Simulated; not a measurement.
# Quasiparticle gap of MoS2/MoS2/MoS2 (multilayer of trigonal-prismatic sheets), part 2 of 2

Aim: the quasiparticle gap of MoS2/MoS2/MoS2 (multilayer of trigonal-prismatic sheets), starting from PBE.

PBE, then G0W0 on it, plane waves, PAW. Known limits of the many-body steps: not at the basis limit; coarse mesh for a sheet; no spin-orbit coupling.

So far. Step 2 (The PBE band structure): The gap is indirect, with the least direct gap 0.72 eV higher.

## Step 3: The quasiparticle correction

G0W0 replaces the xc potential by the self-energy, built once from these orbitals. Only a window of levels is corrected, while the sums run over the empty bands that the input names.

This step: G0W0 on PBE, plane waves, PAW.

The input, input.yaml:

```yaml
crystal:
  lattice:
    - [3.1509200992, 0.0, 0.0]
    - [-1.5754600496, 2.7287768512, 0.0]
    - [0.0, 0.0, 53.7]
  atoms:
    - { symbol: Mo, position: [0.3333333333, 0.6666666667, 0.3872916355] }
    - { symbol: S, position: [0.6666666667, 0.3333333333, 0.4164551226] }
    - { symbol: S, position: [0.6666666667, 0.3333333333, 0.3580969431] }
    - { symbol: Mo, position: [0.6666666667, 0.3333333333, 0.5] }
    - { symbol: S, position: [0.3333333333, 0.6666666667, 0.5291484204] }
    - { symbol: S, position: [0.3333333333, 0.6666666667, 0.4708515796] }
    - { symbol: Mo, position: [0.3333333333, 0.6666666667, 0.6127083645] }
    - { symbol: S, position: [0.6666666667, 0.3333333333, 0.6419030569] }
    - { symbol: S, position: [0.6666666667, 0.3333333333, 0.5835448774] }
  periodic: [true, true, false]
kpoints:
  mp_grid: { grid: [9, 9, 1] }
hamiltonian:
  xc: pbe
scf:
  occupations: { method: fixed }
  convergence: { dr2_threshold: 1.0e-10 }
gw:
  n_empty_bands: 614
  ecut_chi: 70.0
  qp_bands: [v3, c3]
  qp_kpoints: band_edges
  screening: { model: contour_deformation }
```

The run is started by

```
$ dft run input.yaml --threads 3 --pin off --max-ram 92160MiB --backend cuda --events-out ev --progress --plain --runs-dir out --devices 1 --max-vram 13GiB  # rebuilt from the run's record
```

Numbers of over 12 decimals in the logs are rounded to 6 here.

Output:

```text
GPUs: using 1 of 1 available (devices: 1).
[...]
GPU FFT provider: cuFFT
GPU libraries: cuBLAS 13.8.2, cuFFT 12.4.0, cuSOLVER 12.3.4
Crystal: 9 atoms, lattice volume = 461.721 Å³
Basis set: ecut = 420 eV, 8939 PW (Γ)
Bands: 48, of which v1, the nominal top of the filled ones, is band 39 counted from 1 (38 counted from 0)
Symmetry: 12 space group operations
[...]
k-points: 12 of 81 (time reversal used)
[...]
GPU buffer pool allocated for 207360 grid points (all kernels)
[...]
SCF iter   1: F=—  HF=-20288.267852 eV  |F-HF|=—  |Δ(HF+E_count)|=         —  Δρ=3.43e-3  dr2=1.12e-1  ethr=1.77e-3  ⟨swp⟩=7.3  Hψ=3154  notcnv=0  defer=77
[...]
SCF iter  12: F=-20288.283803 eV  HF=-20288.283803 eV  |F-HF|=2.95e-10  |Δ(HF+E_count)|=  1.71e-10  Δρ=4.98e-8  dr2=1.76e-11  ethr=1.00e-12  ⟨swp⟩=16.5  Hψ=2954  notcnv=0
SCF 1 converged in 12 iterations: F = -20288.283803 eV  dr2 = 1.76e-11
[...]
NSCF: frozen V_eff on 12 k-points
the band table was solved once the SCF had ended and its energy, with any forces and stress, was formed, with the checks that follow a solve (2919 applications of the Hamiltonian). They found nothing against the state; the energy, forces and stress were not computed again (output.eigenvalues in the input reference)
[...]
G₀W₀ screening: q 1/12
[... further progress lines ...]
[...]
SCF converged after 12 iterations
Free energy (F): -20288.283803 eV
[...]
Internal energy: -20288.283803 eV  (E = F + TS)
E sigma→0 (E₀):  -20288.283803 eV
Fermi energy:    -5.300592 eV
[...]
--- Band table (eV; the first three rows and the last of 12) ---
  k-point 0: bands = [... 35 lower, -6.9550, -6.2679, -5.6310, -5.3006, -3.1158, -3.1158, -3.0955, -3.0955, ... 5 higher]
  k-point 1: bands = [... 35 lower, -6.6518, -6.2854, -5.8201, -5.6416, -3.3190, -3.2971, -3.2832, -3.2781, ... 5 higher]
  k-point 2: bands = [... 35 lower, -6.8763, -6.5849, -6.4898, -6.4850, -3.9276, -3.7031, -3.5430, -3.4413, ... 5 higher]
  k-point 11: bands = [... 35 lower, -8.0081, -6.0101, -5.9350, -5.8674, -4.1470, -4.1364, -4.1354, -3.3423, ... 5 higher]
--- G₀W₀: contour deformation, 7 samples at zero and on the imaginary axis and 2 off it, 81 q-points, 614 empty bands' worth ---
  eigenvalues of the whole cell's RPA ε∞ on this k-mesh (on a slab, of 1 + 4πα/V) = 1.2847, 5.8356, 5.8356; static W/v taken at q = 0 is 0.311401
  gw.qp_kpoints: band_edges: 11 of 12 stored k-points solved, in 1 pass; an edge of the gap read off the rows below is read off those points alone
    valence top: of the k-points left out ik 8 came nearest to being solved in a further pass, in band 39 (counted from 1, as in the quasiparticle table): it holds the edge there only if its correction is more favourable than any solved in that band by at least 0.915 eV; those differ by 0.228 eV
    conduction bottom: of the k-points left out ik 8 came nearest to being solved in a further pass, in band 40 (counted from 1, as in the quasiparticle table): it holds the edge there only if its correction is more favourable than any solved in that band by at least 0.584 eV; those differ by 0.237 eV
    ik  band        ε_KS         Σx   Σc(E_QP)       V_xc       Z   E_QP_lin       E_QP  E_QP is
     0    37     -6.2679   -18.6549     1.1778   -17.5198  0.7285    -6.2252    -6.2252  root
     0    38     -5.6310   -19.1705     1.0650   -18.1736  0.7362    -5.5629    -5.5628  root
     0    39     -5.3006   -19.5826     0.7672   -18.9627  0.7374    -5.1535    -5.1532  root
     0    40     -3.1158   -13.8096    -4.0105   -18.5105  0.7365    -2.4139    -2.4254  root
     0    41     -3.1158   -13.8096    -4.0105   -18.5105  0.7365    -2.4139    -2.4254  root
     0    42     -3.0955   -13.7650    -4.0014   -18.4675  0.7320    -2.3821    -2.3944  root
     1    37     -6.2854   -18.8920     1.2115   -17.7342  0.7284    -6.2318    -6.2317  root
     1    38     -5.8201   -19.2474     1.1943   -18.1128  0.7355    -5.7603    -5.7603  root
     1    39     -5.6416   -19.4747     0.9425   -18.6575  0.7364    -5.5165    -5.5162  root
     1    40     -3.3190   -13.7073    -3.8843   -18.2099  0.7278    -2.6902    -2.7008  root
     1    41     -3.2971   -13.7573    -3.9937   -18.4149  0.7337    -2.6217    -2.6332  root
     1    42     -3.2832   -13.7124    -4.0569   -18.4757  0.7356    -2.5643    -2.5769  root
     2    37     -6.5849   -19.2760     1.3409   -18.0114  0.7254    -6.5087    -6.5086  root
     2    38     -6.4898   -19.3001     1.3499   -18.0146  0.7275    -6.4256    -6.4255  root
     2    39     -6.4850   -19.3056     1.2813   -18.1140  0.7295    -6.3954    -6.3953  root
     2    40     -3.9276   -13.6143    -3.7797   -17.9972  0.7380    -3.3166    -3.3244  root
     2    41     -3.7031   -13.6917    -3.8665   -18.1931  0.7330    -3.0583    -3.0682  root
     2    42     -3.5430   -14.4036    -3.8245   -18.8897  0.7293    -2.8704    -2.8815  root
     3    37     -7.0304   -18.6551     1.5178   -17.1435  0.7238    -7.0242    -7.0242  root
     3    38     -6.8992   -18.8924     1.4890   -17.4187  0.7245    -6.8839    -6.8839  root
     3    39     -6.8260   -19.0323     1.4391   -17.6374  0.7276    -6.7819    -6.7819  root
     3    40     -3.7786   -14.3094    -4.0528   -19.0269  0.7318    -3.1033    -3.1140  root
     3    41     -3.7161   -15.3854    -4.0490   -20.1766  0.7273    -2.9601    -2.9739  root
     3    42     -3.6431   -15.4153    -4.0643   -20.2332  0.7233    -2.8746    -2.8896  root
     4    37     -6.7618   -17.9616     1.4845   -16.3925  0.7363    -6.8464    -6.8462  root
     4    38     -6.6579   -18.2025     1.4368   -16.6967  0.7342    -6.7270    -6.7269  root
     4    39     -6.5908   -18.3977     1.3987   -16.9644  0.7366    -6.6254    -6.6254  root
     4    40     -3.6211   -16.5183    -4.3718   -21.7180  0.7210    -2.7744    -2.7933  root
     4    41     -3.5896   -16.5113    -4.3729   -21.7200  0.7177    -2.7337    -2.7538  root
     4    42     -3.5654   -16.5055    -4.3920   -21.7259  0.7189    -2.7174    -2.7370  root
     5    37     -6.4408   -19.3131     1.3101   -18.0773  0.7261    -6.3666    -6.3665  root
     5    38     -6.2593   -19.3242     1.3775   -17.9981  0.7316    -6.2080    -6.2080  root
     5    39     -6.2390   -19.4069     1.2025   -18.3057  0.7320    -6.1378    -6.1376  root
     5    40     -3.9173   -13.5452    -3.6690   -17.8046  0.7390    -3.3196    -3.3270  root
     5    41     -3.7305   -13.6529    -3.7922   -18.0776  0.7356    -3.0888    -3.0982  root
     5    42     -3.5174   -13.7638    -3.9730   -18.4162  0.7346    -2.8266    -2.8382  root
     6    37     -6.7848   -19.6457     1.4677   -18.2739  0.7243    -6.6891    -6.6890  root
     6    38     -6.7451   -19.6725     1.4390   -18.3228  0.7222    -6.6560    -6.6558  root
     6    39     -6.7316   -19.7054     1.4118   -18.4014  0.7240    -6.6241    -6.6239  root
     6    40     -4.2193   -13.6802    -3.6498   -17.9280  0.7420    -3.6144    -3.6213  root
[...]
10    37     -6.2994   -19.0235     0.9116   -18.2294  0.7336    -6.1822    -6.1819  root
    10    38     -6.2233   -19.1932     0.8783   -18.4381  0.7311    -6.1003    -6.1001  root
    10    39     -6.1647   -19.3446     0.8583   -18.6345  0.7335    -6.0168    -6.0164  root
    10    40     -3.8830   -15.8324    -3.8285   -20.3823  0.7288    -3.1496    -3.1615  root
    10    41     -3.7909   -15.9944    -3.8762   -20.6132  0.7244    -3.0347    -3.0484  root
    10    42     -3.7184   -16.2075    -3.9398   -20.8968  0.7244    -2.9544    -2.9688  root
    11    37     -6.0101   -19.0585     0.5921   -18.6286  0.7356    -5.8482    -5.8479  root
    11    38     -5.9350   -19.2086     0.5584   -18.8173  0.7329    -5.7684    -5.7680  root
    11    39     -5.8674   -19.3775     0.5382   -19.0329  0.7349    -5.6743    -5.6738  root
    11    40     -4.1470   -16.2284    -3.6305   -20.5851  0.7343    -3.4103    -3.4208  root
    11    41     -4.1364   -16.2201    -3.6272   -20.5896  0.7296    -3.3823    -3.3941  root
    11    42     -4.1354   -16.2163    -3.6269   -20.5853  0.7296    -3.3815    -3.3933  root
```

It took 5 min on 1 × NVIDIA H100 80GB HBM3 (shared by 6 runs) with 3 threads of AMD EPYC 7R13 (Zen 3), shared host; peak memory 3.4 GiB.

Numbers from this step:

| Item | Value |
| --- | --- |
| bands summed | 653 |
| plane waves in the screening matrix | 601 |
| q-points in the mesh | 81 |
| G0W0 gap on the mesh | 1.532 eV |
| k of the valence top | 0, 0, 0 |
| k of the conduction bottom | 0.1111, 0.2222, 0 |
| starting gap on the mesh | 1.081 eV |
| Z at the valence top | 0.7374 |
| Z at the conduction bottom | 0.7420 |
| least direct G0W0 gap on the computed points | 2.253 eV |

The gap on the mesh goes from 1.08 eV to 1.53 eV, a correction of +0.45 eV. Between the two edge states, bare exchange in place of the xc potential would open the gap by 4.87 eV, and correlation takes back 4.42 eV. The start differs from the 1.01 eV found before because this mesh misses an edge.

Limits: finite bands, cutoff and mesh; coarse mesh for a sheet; no spin-orbit coupling. v1 is the top filled band, c1 the lowest empty one. Levels before and after the correction, in eV, zero at the valence-band top of each column:

|  | conduction bottom | valence top |
| --- | --- | --- |
| Kohn-Sham | 1.08 | 0.00 |
| G0W0 | 1.53 | 0.00 |

|  | level | occupation | energy (eV) |
| --- | --- | --- | --- |
| Kohn-Sham | Γ v3 | 2 | -0.967 |
| Kohn-Sham | Γ v2 | 2 | -0.330 |
| Kohn-Sham | Γ v1 | 2 | 0.000 |
| Kohn-Sham | Γ c1-c2 | 0 | 2.185 |
| Kohn-Sham | Γ c3 | 0 | 2.205 |
| Kohn-Sham | (0.111 0.222 0) v3 | 2 | -1.484 |
| Kohn-Sham | (0.111 0.222 0) v2 | 2 | -1.445 |
| Kohn-Sham | (0.111 0.222 0) v1 | 2 | -1.431 |
| Kohn-Sham | (0.111 0.222 0) c1 | 0 | 1.081 |
| Kohn-Sham | (0.111 0.222 0) c2 | 0 | 1.349 |
| Kohn-Sham | (0.111 0.222 0) c3 | 0 | 1.631 |
| G0W0 | Γ v3 | 2 | -1.072 |
| G0W0 | Γ v2 | 2 | -0.410 |
| G0W0 | Γ v1 | 2 | 0.000 |
| G0W0 | Γ c1-c2 | 0 | 2.728 |
| G0W0 | Γ c3 | 0 | 2.759 |
| G0W0 | (0.111 0.222 0) v3 | 2 | -1.536 |
| G0W0 | (0.111 0.222 0) v2 | 2 | -1.503 |
| G0W0 | (0.111 0.222 0) v1 | 2 | -1.471 |
| G0W0 | (0.111 0.222 0) c1 | 0 | 1.532 |
| G0W0 | (0.111 0.222 0) c2 | 0 | 1.843 |
| G0W0 | (0.111 0.222 0) c3 | 0 | 2.162 |

How the two edges are built up, in eV (the quasiparticle level is the starting level plus Σx plus Σc less Vxc):

| run | edge | start | Σx | Σc | Vxc | Z | QP |
| --- | --- | --- | --- | --- | --- | --- | --- |
| G0W0 | valence top | -5.30 | -19.58 | 0.77 | -18.96 | 0.74 | -5.15 |
| G0W0 | conduction bottom | -4.22 | -13.68 | -3.65 | -17.93 | 0.74 | -3.62 |

The mesh misses an edge: the PBE gap is 1.08 eV on it and 1.01 eV over path and its own mesh together. Taking the shift of +0.45 eV as rigid gives 1.46 eV for the zone.

## Step 4: Spin-orbit coupling

The many-body steps leave out spin-orbit coupling, so its effect is taken from a two-component run, with twice the bands.

This step: DFT, PBE with spin-orbit coupling, plane waves, PAW.

input.yaml, the sections that differ from step 3:

```yaml
kpoints:
  mp_grid: { grid: [9, 9, 1] }
  band_path:
    path:
      - [0.0, 0.0, 0.0]
      - [0.5, 0.0, 0.0]
      - [0.3333333333, 0.3333333333, 0.0]
      - [0.1666666667, 0.1666666667, 0.0]
    npoints: 1
scf:
  occupations: { method: fermi_dirac, width: 0.02 }
  n_extra_bands: 14
magnetization:
  noncollinear: true
  spin_orbit: true
output:
  eigenvalues: true
  write_density: true
  write_potential: true
  elf: true
  volumetric_format: npy
# crystal, hamiltonian: as in step 3
# gw: removed
```

Output:

```text
[...]
GPUs: using 1 of 1 available (devices: 1).
[...]
non-collinear run that drives no moment, with spin-orbit: no starting moment large enough to seed its density (crystal.atoms[].spin), no starting occupations that ask for one, no magnetisation constraint and no magnetic field, so the semilocal B_xc is pinned to zero
[...]
GPU FFT provider: cuFFT
GPU libraries: cuBLAS 13.8.2, cuFFT 12.4.0, cuSOLVER 12.3.4
Crystal: 9 atoms, lattice volume = 461.721 Å³
Basis set: ecut = 420 eV, 8939 PW (Γ)
Bands: 92, of which v1, the nominal top of the filled ones, is band 78 counted from 1 (77 counted from 0)
Symmetry: 12 space group operations + 12 with time reversal
[...]
k-points: 12 of 81 (time reversal used)
Projection manifold: j_resolved (fully-relativistic pseudo-atomic orbitals)
[...]
GPU buffer pool allocated for 207360 grid points (all kernels)
[...]
SCF iter   1: F=—  HF=-20296.072838 eV  |F-HF|=—  |Δ(HF+E_count)|=         —  Δρ=5.18e-2  dr2=1.88e1  dr2_m=0.00e0 (ungated)  ethr=3.10e-3  |M|=0.00e0 ∫|m|=0.00e0 μB  |m|>n=0.0e0 m-floor=0.0e0 τ_xc=0.0e0  β_m=0.30  ⟨swp⟩=11.5  Hψ=8186  notcnv=0
[...]
spin=Noncollinear: Resta preconditioning applied to the charge; magnetization (m_x, m_y, m_z) channels mix plain (no charge-response kernel on spin).
SCF iter   2: F=—  HF=-20292.413344 eV  |F-HF|=—  |Δ(HF+E_count)|=    3.66e0  Δρ=1.92e-2  dr2=2.13e0  dr2_m=0.00e0 (ungated)  ethr=3.10e-3  |M|=0.00e0 ∫|m|=0.00e0 μB  |m|>n=0.0e0 m-floor=0.0e0 τ_xc=0.0e0  β_m=0.33  ⟨swp⟩=4.0  Hψ=2415  notcnv=0  defer=82
[...]
SCF iter  13: F=-20291.819252 eV  HF=-20291.819252 eV  |F-HF|=9.20e-9  |Δ(HF+E_count)|=   2.04e-8  Δρ=1.53e-6  dr2=2.14e-8  dr2_m=0.00e0 (ungated)  ethr=1.28e-10  |M|=0.00e0 ∫|m|=0.00e0 μB  |m|>n=0.0e0 m-floor=0.0e0 τ_xc=0.0e0  ⟨swp⟩=16.0  Hψ=5500  notcnv=0
SCF 1 converged in 13 iterations: F = -20291.819252 eV  dr2 = 2.14e-8
[...]
concurrent solve slots: 2 of 3 are kept, ahead of what memory takes: no pass of the eigensolver takes more rounds on 2
[...]
SCF converged after 13 iterations
Magnetization: |M| = 0.0000 μB,  M = (+0.0000, +0.0000, +0.0000) μB
Absolute magnetization: 0.0000 μB (∫|m|)
  site 0: m = (+0.0000, +0.0000, +0.0000) μB, |m| = 0.0000 μB  (R = 0.99 Å)
  site 1: m = (+0.0000, +0.0000, +0.0000) μB, |m| = 0.0000 μB  (R = 0.99 Å)
  site 2: m = (+0.0000, +0.0000, +0.0000) μB, |m| = 0.0000 μB  (R = 0.99 Å)
  site 3: m = (+0.0000, +0.0000, +0.0000) μB, |m| = 0.0000 μB  (R = 0.99 Å)
  site 4: m = (+0.0000, +0.0000, +0.0000) μB, |m| = 0.0000 μB  (R = 0.99 Å)
  site 5: m = (+0.0000, +0.0000, +0.0000) μB, |m| = 0.0000 μB  (R = 0.99 Å)
  site 6: m = (+0.0000, +0.0000, +0.0000) μB, |m| = 0.0000 μB  (R = 0.99 Å)
  site 7: m = (+0.0000, +0.0000, +0.0000) μB, |m| = 0.0000 μB  (R = 0.99 Å)
  site 8: m = (+0.0000, +0.0000, +0.0000) μB, |m| = 0.0000 μB  (R = 0.99 Å)
Free energy (F): -20291.819252 eV
[...]
Internal energy: -20291.819252 eV  (E = F + TS)
E sigma→0 (E₀):  -20291.819252 eV
Fermi energy:    -4.783961 eV
[...]
--- Band table (eV; the first three rows and the last of 12) ---
  k-point 0: bands = [... 74 lower, -5.6277, -5.6277, -5.2967, -5.2967, -3.1571, -3.1571, -3.1355, -3.1355, ... 10 higher]
  k-point 1: bands = [... 74 lower, -5.8177, -5.8177, -5.6386, -5.6386, -3.3359, -3.3359, -3.3063, -3.3063, ... 10 higher]
  k-point 2: bands = [... 74 lower, -6.4875, -6.4875, -6.4818, -6.4818, -3.9292, -3.9292, -3.7066, -3.7066, ... 10 higher]
  k-point 11: bands = [... 74 lower, -6.0064, -5.8609, -5.8434, -5.8275, -4.1501, -4.1483, -4.1394, -4.1385, ... 10 higher]
```

Run time: 8.6 s. Hardware: 1 × NVIDIA H100 80GB HBM3 (shared by 6 runs) with 3 threads; peak memory 1.4 GiB; 14 s of CPU time.

Numbers from this step:

```
gap                             : 0.9974 eV
valence top at                  : Γ
conduction bottom at            : k = (0.167, 0.167, 0.000)
least direct gap                : 1.677 eV
cell height                     : 53.7 Å
thickness between outer atoms   : 15.24 Å
ionisation potential (top face) : 5.297 eV
electron affinity (top face)    : 4.299 eV
```

The gap stands −0.01 eV against PBE.

With spin-orbit coupling the PBE gap goes from 1.005 eV to 0.997 eV, a change of −0.008 eV, read at the same corners and edge points and on the mesh. Added to the G0W0 gap, 1.456 eV (1.532 eV on the mesh, less 0.076 eV for edges off it), it gives 1.448 eV.

## Step 5: Results

```json
{
  "PBE gap": "1.01 eV, indirect",
  "G0W0 gap on the mesh": "1.53 eV, from k = Γ to k = (0.111, 0.222, 0.000)",
  "G0W0 gap over the zone (rigid shift)": "1.46 eV",
  "with the spin-orbit change": "1.45 eV",
  "GW settings": "9×9×1 mesh, 614 empty bands, screening to 70 eV",
  "known limits": "not at the basis limit; coarse mesh for a sheet"
}
```

G0W0 changes the gap by +0.45 eV, from 1.08 eV to 1.53 eV on the mesh: the valence edge shifts by +0.15 eV and the conduction edge by +0.60 eV on the run's own scale; in a sheet such absolute shifts are far from their band limit. Z is 0.74 and 0.74 at the edges, as usual for well-defined quasiparticles. The GW step took 5 min, about 28 times the 11 s of the PBE step. The run is at finite bands, cutoff and mesh; with a second rung (284 bands and 38 eV gave 1.48 eV, 653 bands and 70 eV 1.53 eV), a line in one over the bands estimates the limit at 1.57 eV on this mesh. The mesh in the plane is coarse for a sheet; gap and any exciton binding can still move on denser ones.

[Paths, hosts, dates, memory and timing lines, banners, echoed tables and standing remarks are left out of the program output.]

[Logs are printed without paths, hosts, clocks, repeated set-up lines and the standing remarks that a program may print on its own settings, such as how far it seeks lower states.]

[Runs of the session that timed out or met a known fault of the program may be left out.]

[Cells called generated may have been cut or substituted from an entry of the Crystallography Open Database or the Materials Project.]

[Hosts, paths, dates, database ids (printed as entryN), source tags and the programs' standing remarks are cut or masked in the printed files.]
